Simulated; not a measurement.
# Honeycomb SiC monolayer in a perpendicular field

Wanted: the out-of-plane response of the honeycomb SiC monolayer. A positive field points along +c.

Program: an electronic-structure code. Level of theory: plane-wave DFT, PBE-D3(BJ), built-in PAW (set soft_1); PAW set soft_1. Results are calculated unless marked as measured.

## Step 1: The starting structure

The cell holds 2 atoms: 1 C and 1 Si. Its edges and angles: a = 3.100 Å, b = 3.100 Å, c = 31.000 Å, α = 90.0°, β = 90.0°, γ = 120.0°. Vacuum lies along c.

Structure file:

```cif
data_structure
_symmetry_space_group_name_H-M 'P 1'
_symmetry_Int_Tables_number 1
_cell_length_a 3.1000
_cell_length_b 3.1000
_cell_length_c 31.0000
_cell_angle_alpha 90.000
_cell_angle_beta 90.000
_cell_angle_gamma 120.000
_cell_volume 258.00
loop_
_atom_site_label
_atom_site_type_symbol
_atom_site_fract_x
_atom_site_fract_y
_atom_site_fract_z
_atom_site_occupancy
C1 C 0.66667 0.33333 0.50000 1
Si2 Si 0.33333 0.66667 0.50000 1
```

## Step 2: Relaxing the slab

The starting cell is a guess, so the in-plane lattice and the atoms are relaxed first, with the slab cut off from its images along the normal.

input.yaml

```yaml
crystal:
  lattice:
    - [3.1, 0.0, 0.0]
    - [-1.55, 2.6846787517, 0.0]
    - [0.0, 0.0, 31.0]
  atoms:
    - { symbol: C, position: [0.6666666667, 0.3333333333, 0.5] }
    - { symbol: Si, position: [0.3333333333, 0.6666666667, 0.5] }
  periodic: [true, true, false]
kpoints:
  mp_grid: { grid: [12, 12, 1] }
hamiltonian:
  xc: pbe
  dispersion: d3bj
  pseudopotentials: { kind: paw, paw: { folder: soft_1 } }
scf:
  occupations: { method: fermi_dirac, width: 0.05 }
  convergence: { dr2_threshold: 1.0e-09 }
relax:
  f_tol: 0.004
  max_steps: 90
  cell: {}
output:
  write_potential: true
  write_density: true
  volumetric_format: npy
```

The run is started by

```
dft run input.yaml --threads 2 --pin off --max-ram 3072MiB --backend cpu --events-out ev --progress --plain --runs-dir out
```

Numbers of over 12 decimals in the logs are rounded to 6 here.

Output:

```text
Warning: relax.cell: scf.convergence.dr2_threshold = 1e-9 eV is looser than the 2e-10 eV advised for a relaxation that steers and ends on the stress (1e-10 eV for each atom of the cell: 2). What an SCF threshold leaves in a stress goes as its square root, and in the free energy as the threshold itself, and one threshold admits the most on a small cell: [figures from the program's tests cut] Set scf.convergence.dr2_threshold to 2e-10 eV or tighter. The threshold is an SCF's pass mark: one that does not reach it within its budget of iterations ends unconverged, or closes short of it on a stop that the run arms, and scf.convergence.dr2_threshold's page says what that costs each kind of run
Engine: dft, aarch64-unknown-linux-gnu
Pseudopotentials: kind: paw
Pseudopotential: C, paw, valence charge 4, recommended cutoff 420 eV (normal), soft_1/C.paw
Pseudopotential: Si, paw, valence charge 4, recommended cutoff 420 eV (normal), soft_1/Si.paw
Functional definition: PBE
  parameter kappa = 0.804
  parameter beta = 0.066725
  exchange = pbe_x(kappa = kappa, mu = beta*pi^2/3)
  correlation = pbe_c(beta = beta)
Crystal: 2 atoms, lattice volume = 257.998 Å³
Basis set: ecut = 420 eV, 4999 PW (Γ), exchange–correlation on 48×48×432 points (8 copies of the dense FFT grid, shifted against one another)
Bands: 8, of which v1, the nominal top of the filled ones, is band 4 counted from 1 (3 counted from 0)
Symmetry: 12 space group operations
Space group: P-6m2 (ITA 187), of the structure as read, at distance tolerance 6.4e-5 Å
k-points: 19 of 144 (time reversal used)
Non-local potential: C, projectors of the file, l = 0: 2, l = 1: 2, l = 2: 1
Non-local potential: Si, projectors of the file, l = 0: 2, l = 1: 2, l = 2: 1
PAW form: soft (Blöchl's): semilocal exchange-correlation on the pseudo side does not see the compensation charge
PAW one-centre angular grid: C, 110 points (default); XC on 64 Gauss nodes
PAW one-centre angular grid: Si, 110 points (default); XC on 64 Gauss nodes
Initial density: superposition of atomic densities (neutral atoms: chi_scale 0, normalization atom)
Initial wavefunctions: pseudopotential atomic-orbital guess
Functional: x = pbe(κ = 0.804, μ = 0.219515), c = pbe(β = 0.066725)
SCF iter   1: F=—  HF=-889.168905 eV  |F-HF|=—  |Δ(HF+E_count)|=         —  Δρ=4.95e-2  dr2=9.19e0  ethr=3.10e-3  ⟨swp⟩=12.6  Hψ=2223  notcnv=0
preconditioner: auto → none  [insulator: Δε(μ)=4.926 eV  Ē_g=13.453 eV  σ=0.050 eV  W_gap=1.00  n_scr=14 (ndim 8)  ℏωp=6.5 eV  f_vac=0.810  D(μ)=0.00/eV (n_scr^D=0)  ε∞_Penn≈1.2]
SCF iter   2: F=—  HF=-886.777930 eV  |F-HF|=—  |Δ(HF+E_count)|=    2.39e0  Δρ=2.41e-2  dr2=1.33e0  ethr=3.10e-3  ⟨swp⟩=5.7  Hψ=749  notcnv=0
SCF iter   3: F=—  HF=-886.411637 eV  |F-HF|=—  |Δ(HF+E_count)|=   3.66e-1  Δρ=7.20e-3  dr2=7.31e-2  ethr=3.10e-3  ⟨swp⟩=2.9  Hψ=439  notcnv=0
SCF iter   4: F=—  HF=-886.399556 eV  |F-HF|=—  |Δ(HF+E_count)|=   1.21e-2  Δρ=4.27e-4  dr2=3.69e-4  ethr=9.14e-4  ⟨swp⟩=4.4  Hψ=365  notcnv=0
SCF iter   5: F=—  HF=-886.399736 eV  |F-HF|=—  |Δ(HF+E_count)|=   1.80e-4  Δρ=1.41e-4  dr2=3.64e-5  ethr=4.61e-6  ⟨swp⟩=3.2  Hψ=335  notcnv=0
SCF iter   6: F=—  HF=-886.399759 eV  |F-HF|=—  |Δ(HF+E_count)|=   2.30e-5  Δρ=2.59e-5  dr2=1.14e-6  ethr=4.55e-7  ⟨swp⟩=2.6  Hψ=244  notcnv=0
SCF iter   7: F=—  HF=-886.399769 eV  |F-HF|=—  |Δ(HF+E_count)|=   1.05e-5  Δρ=2.52e-6  dr2=1.26e-8  ethr=1.43e-8  ⟨swp⟩=3.2  Hψ=282  notcnv=0
SCF iter   8: F=—  HF=-886.399769 eV  |F-HF|=—  |Δ(HF+E_count)|=   7.80e-9  Δρ=8.75e-7  dr2=1.61e-9  ethr=1.25e-11  ⟨swp⟩=12.5  Hψ=1059  notcnv=0
SCF iter   9: F=-886.399769 eV  HF=-886.399769 eV  |F-HF|=5.68e-12  |Δ(HF+E_count)|=  4.55e-10  Δρ=1.25e-7  dr2=2.41e-11  ethr=1.25e-11  ⟨swp⟩=9.3  Hψ=818  notcnv=0
SCF 1 converged in 9 iterations: F = -886.399769 eV  dr2 = 2.41e-11
  greatest PAW one-centre occupation: 0.653 electrons in one spin orbital (limit 2), on the C atom at site 0 (counted from 0), in its partial waves of l = 0
relax step   1: F+E_penalty+E_count = -886.39976946 eV  Δ(F+E_penalty+E_count) = +0.000e0 eV  max|allowed force component| = 3.238e-16 eV/Å  Δτ_max = 0.0000 Å  P = -0.639 N/m  Ω = 257.998 Å³  fix = [c, alpha, beta]  reactions: c -0.000 N/m  (9 SCF iters, accepted)
Crystal: 2 atoms, lattice volume = 257.342 Å³
Basis set: ecut = 420 eV, 4975 PW (Γ), exchange–correlation on 48×48×432 points (8 copies of the dense FFT grid, shifted against one another)
Initial density: handed on by an earlier stage of this run
Initial wavefunctions: those handed on with the density
iter 1 solved again at ethr=4.14e-6 eV; its pass at ethr=3.10e-3 eV (dr2=3.31e-4 eV) is discarded
SCF iter   1: F=—  HF=-886.400537 eV  |F-HF|=—  |Δ(HF+E_count)|=         —  Δρ=2.85e-4  dr2=3.16e-4  ethr=4.14e-6  ⟨swp⟩=2.2  Hψ=1326  notcnv=0
preconditioner: auto → none  [insulator: Δε(μ)=2.557 eV  Ē_g=11.355 eV  σ=0.050 eV  W_gap=1.00  n_scr=14 (ndim 8)  ℏωp=6.5 eV  f_vac=0.832  D(μ)=0.00/eV (n_scr^D=0)  ε∞_Penn≈1.3]
SCF iter   2: F=—  HF=-886.400450 eV  |F-HF|=—  |Δ(HF+E_count)|=   8.64e-5  Δρ=1.30e-4  dr2=4.44e-5  ethr=3.95e-6  ⟨swp⟩=2.1  Hψ=258  notcnv=0
SCF iter   3: F=—  HF=-886.400454 eV  |F-HF|=—  |Δ(HF+E_count)|=   3.68e-6  Δρ=2.92e-5  dr2=1.60e-6  ethr=5.55e-7  ⟨swp⟩=2.9  Hψ=266  notcnv=0
SCF iter   4: F=—  HF=-886.400455 eV  |F-HF|=—  |Δ(HF+E_count)|=   7.64e-7  Δρ=5.70e-6  dr2=4.19e-8  ethr=2.00e-8  ⟨swp⟩=2.8  Hψ=257  notcnv=0
SCF iter   5: F=—  HF=-886.400471 eV  |F-HF|=—  |Δ(HF+E_count)|=   1.61e-5  Δρ=9.48e-7  dr2=2.85e-9  ethr=5.23e-10  ⟨swp⟩=3.1  Hψ=284  notcnv=0
SCF iter   6: F=-886.400471 eV  HF=-886.400471 eV  |F-HF|=1.77e-11  |Δ(HF+E_count)|=  3.11e-10  Δρ=1.22e-7  dr2=2.31e-11  ethr=1.25e-11  ⟨swp⟩=10.6  Hψ=906  notcnv=0
SCF 2 converged in 6 iterations: F = -886.400471 eV  dr2 = 2.31e-11
relax step   2: F+E_penalty+E_count = -886.40047098 eV  Δ(F+E_penalty+E_count) = -7.015e-4 eV  max|allowed force component| = 1.850e-16 eV/Å  Δτ_max = 0.0000 Å  P = -0.352 N/m  Ω = 257.342 Å³  energy of the carried Pulay correction = +4.679e-5 eV  fix = [c, alpha, beta]  reactions: c -0.000 N/m  (6 SCF iters, accepted)
Crystal: 2 atoms, lattice volume = 256.542 Å³
iter 1 solved again at ethr=6.20e-6 eV; its pass at ethr=3.10e-3 eV (dr2=4.96e-4 eV) is discarded
SCF iter   1: F=—  HF=-886.400925 eV  |F-HF|=—  |Δ(HF+E_count)|=         —  Δρ=3.49e-4  dr2=4.73e-4  ethr=6.20e-6  ⟨swp⟩=1.8  Hψ=1301  notcnv=0
preconditioner: auto → none  [insulator: Δε(μ)=2.569 eV  Ē_g=11.376 eV  σ=0.050 eV  W_gap=1.00  n_scr=14 (ndim 8)  ℏωp=6.6 eV  f_vac=0.832  D(μ)=0.00/eV (n_scr^D=0)  ε∞_Penn≈1.3]
SCF iter   2: F=—  HF=-886.400793 eV  |F-HF|=—  |Δ(HF+E_count)|=   1.33e-4  Δρ=1.57e-4  dr2=6.42e-5  ethr=5.91e-6  ⟨swp⟩=2.2  Hψ=251  notcnv=0
SCF iter   3: F=—  HF=-886.400792 eV  |F-HF|=—  |Δ(HF+E_count)|=   6.58e-7  Δρ=3.56e-5  dr2=2.32e-6  ethr=8.02e-7  ⟨swp⟩=2.9  Hψ=270  notcnv=0
SCF iter   4: F=—  HF=-886.400792 eV  |F-HF|=—  |Δ(HF+E_count)|=   1.37e-7  Δρ=6.93e-6  dr2=6.13e-8  ethr=2.91e-8  ⟨swp⟩=2.7  Hψ=249  notcnv=0
SCF iter   5: F=—  HF=-886.400808 eV  |F-HF|=—  |Δ(HF+E_count)|=   1.61e-5  Δρ=1.19e-6  dr2=4.60e-9  ethr=7.66e-10  ⟨swp⟩=3.1  Hψ=284  notcnv=0
SCF iter   6: F=-886.400808 eV  HF=-886.400808 eV  |F-HF|=2.10e-11  |Δ(HF+E_count)|=  6.06e-10  Δρ=1.46e-7  dr2=3.12e-11  ethr=1.25e-11  ⟨swp⟩=10.7  Hψ=935  notcnv=0
SCF 3 converged in 6 iterations: F = -886.400808 eV  dr2 = 3.12e-11
  greatest PAW one-centre occupation: 0.654 electrons in one spin orbital (limit 2), on the C atom at site 0 (counted from 0), in its partial waves of l = 0
relax step   3: F+E_penalty+E_count = -886.40080823 eV  Δ(F+E_penalty+E_count) = -3.372e-4 eV  max|allowed force component| = 1.758e-16 eV/Å  Δτ_max = 0.0000 Å  P = +0.005 N/m  Ω = 256.542 Å³  energy of the carried Pulay correction = +1.040e-4 eV  fix = [c, alpha, beta]  reactions: c +0.000 N/m  (6 SCF iters, accepted)
Initial wavefunctions: pseudopotential atomic-orbital guess (no wavefunctions were taken with the density)
iter 1 solved again at ethr=3.94e-6 eV; its pass at ethr=3.10e-3 eV (dr2=3.15e-4 eV) is discarded
SCF iter   1: F=—  HF=-886.400666 eV  |F-HF|=—  |Δ(HF+E_count)|=         —  Δρ=4.51e-6  dr2=8.88e-9  ethr=3.94e-6  ⟨swp⟩=4.2  Hψ=2555  notcnv=0
eigensolver tolerance schedule: the retry pair's looser diagonalisation over-reported the residual by 35457.18 of it (diagonalisation noise at an unbounded share of the residual, at the tolerance the schedule requests for it); recorded, not acted on — ethr = c·dr2/N_el stays at c = 1.0e-1
preconditioner: auto → none  [insulator: Δε(μ)=2.555 eV  Ē_g=11.357 eV  σ=0.050 eV  W_gap=1.00  n_scr=14 (ndim 8)  ℏωp=6.6 eV  f_vac=0.832  D(μ)=0.00/eV (n_scr^D=0)  ε∞_Penn≈1.3]
SCF iter   2: F=—  HF=-886.400703 eV  |F-HF|=—  |Δ(HF+E_count)|=   3.74e-5  Δρ=2.50e-6  dr2=4.40e-9  ethr=1.11e-10  ⟨swp⟩=6.1  Hψ=481  notcnv=0
SCF iter   3: F=-886.400703 eV  HF=-886.400703 eV  |F-HF|=3.05e-9  |Δ(HF+E_count)|=   4.57e-9  Δρ=1.42e-6  dr2=6.62e-10  ethr=1.25e-11  ⟨swp⟩=13.9  Hψ=1520  notcnv=0
SCF 4 converged in 3 iterations: F = -886.400703 eV  dr2 = 6.62e-10
relax step   4: F+E_penalty+E_count = -886.40070335 eV  Δ(F+E_penalty+E_count) = +1.049e-4 eV  max|allowed force component| = 2.128e-16 eV/Å  Δτ_max = 0.0000 Å  P = +0.003 N/m  Ω = 256.542 Å³  fix = [c, alpha, beta]  reactions: c +0.000 N/m  stress off target by 2.95e-3 N/m on what of the cell is left free  SCF on the basis re-selected at this cell (its energy is not comparable with the rows above)  (3 SCF iters)
basis re-selected at this cell: Δ(F+E_penalty+E_count) = +1.049e-4 eV, ΔP = -0.002 N/m vs the last step (what re-selecting the basis moved, of the pressure what is left beyond the Pulay correction that the steps carried, after the strain that the cell walked since its last selection, with what the two solves' SCF thresholds leave and, on support functions, any second-order correction that the steps lacked; it is no m [...]
WARN: The output density's exchange-correlation potential varies sharply where the density is thin. Do not read a vacuum level from v_tot or v_xc, or from such a field of the output density. On a cell that repeats whose density bears no net charge and no dipole along the vacuum's axis use v_es (v_loc + v_h of the components); under efield.dipole_correction with no amplitude use v_es + v_field, which holds any externa [...]
SCF converged after 3 iterations
Free energy (F): -886.400703 eV
Harris-Foulkes:  -886.400703 eV  (|F-HF|=3.05e-9)
Internal energy: -886.400703 eV  (E = F + TS)
E sigma→0 (E₀):  -886.400703 eV
Fermi energy:    -3.776277 eV
--- Per-component energies (eV) ---
  E_band       = -85.117193
  E_kinetic    = 129.322524
  E_local      = -5111.905935  (includes V_loc(G=0)·N_el)
  E_nonlocal   = 46.009634
  E_hartree    = 2483.307031
  E_xc         = -103.677072
  E_vxc        = -105.847929  (∫ρ·V_xc dr)
  E_paw        = -611.593745  (= ΣΔE_a)
  E_vpaw       = -9.309944  (= ΣTr[D̂ρ^β])
  E_aug_tail   = 0.000051  (compensation charges beyond the density's cutoff)
  E_ewald      = 2282.380823
  E_disp       = -0.244015  (pairwise vdW)
  E_smearing   = -0.000000  (= −TS)
  E_closure    = -0.000000  (closes the sum)
  Σ components = -886.400703   (vs F -886.400703, Δ=0.00e0)
--- Forces (eV/Å), atoms counted from 1 ---
  atom   1  C      0.00000000     0.00000000    -0.00000000
  atom   2  Si     0.00000000    -0.00000000    -0.00000000
  max |Σ_I F_I| component: 1.67e-16 eV/Å
--- 2D stress c σ (N/m, compression-positive) ---
        0.002950       0.000000      -0.000000
        0.000000       0.002950       0.000000
       -0.000000       0.000000       0.000000
  P = ½ c Tr σ = 0.0030 N/m
--- Band table (eV; the first three rows and the last of 19) ---
  k-point 0: bands = ["-18.7337", "-8.8041", "-6.3503", "-6.3503", "-1.9568 (-1.9568°)", "-0.3288 (-0.3300°)", "0.1267", "0.3541"]
  k-point 1: bands = ["-18.6192", "-8.6839", "-6.8519", "-6.4867", "-1.7679 (-1.7679°)", "-0.1968 (-0.1979°)", "0.2795", "0.4946"]
  k-point 2: bands = ["-18.2797", "-8.3274", "-8.0557", "-6.8246", "-1.3281 (-1.3281°)", "0.1742 (0.1736°)", "0.6746", "0.9052"]
  k-point 18: bands = ["-15.1797", "-12.2936", "-10.6970", "-5.0273", "-2.4530", "1.8954", "2.2265", "3.8035"]
  ° read free of the cell's end (the report's vacuum.weakly_bound_levels)
--- Relaxed structure (3 steps of the walk, 3 accepted, 1 SCFs on fresh bases) ---
  F+E_penalty+E_count = -886.40070335 eV   max|allowed force component| = 2.128e-16 eV/Å   (the final SCF, on the basis selected at the relaxed cell)
  cell:  # Å, volume = 256.5420 Å³
    - [3.091242, 0.0, 0]
    - [-1.545621, 2.677094, 0]
    - [0, 0, 31.0]
  atoms:
    - { symbol: C, position: [0.666667, 0.333333, 0.500000] }
    - { symbol: Si, position: [0.333333, 0.666667, 0.500000] }
```

Wall time 9.7 s (2 threads of Arm Neoverse V1, shared host); peak memory 0.46 GiB.

Relaxation path:

```tsv
step	energy less that of the first step (eV)	largest force component (eV/Å)	volume (Å³)
1	0.0000	0.0000	258.00
2	-0.0007	0.0000	257.34
3	-0.0010	0.0000	256.54
4*	-0.0009	0.0000	256.54
```

Relaxation steps marked * repeat the geometry before them on a plane-wave basis chosen anew for their cell, so energy and pressure can jump there.

The run keeps the 12 symmetry operations that it works with, so distortions that break them were not tested.

```tsv
cell as run	before	after	change
a (Å)	3.100	3.091	-0.3 %
b (Å)	3.100	3.091	-0.3 %
```

The relaxed structure:

```xyz
2
Lattice="3.0912 0.0000 0.0000 -1.5456 2.6771 0.0000 0.0000 0.0000 31.0000" Properties=species:S:1:pos:R:3
C     1.5456    0.8924   15.5000
Si    0.0000    1.7847   15.5000
```

This step gave:

* gap on the k-mesh: 2.555 eV

The lattice constant a goes from 3.100 to 3.091 Å.

[end of part 1 of 2]

[Logs are printed without paths, hosts, clocks, repeated set-up lines and the standing remarks that a program may print on its own settings, such as how far it seeks lower states.]

[Hosts, paths, dates, database ids (printed as entryN), source tags and the programs' standing remarks are cut or masked in the printed files.]

[Maps of the electrostatic potential energy from the program leave out the sawtooth potential of an applied field or a dipole correction, so their vacuum need not be flat; planar profiles and work functions include it.]
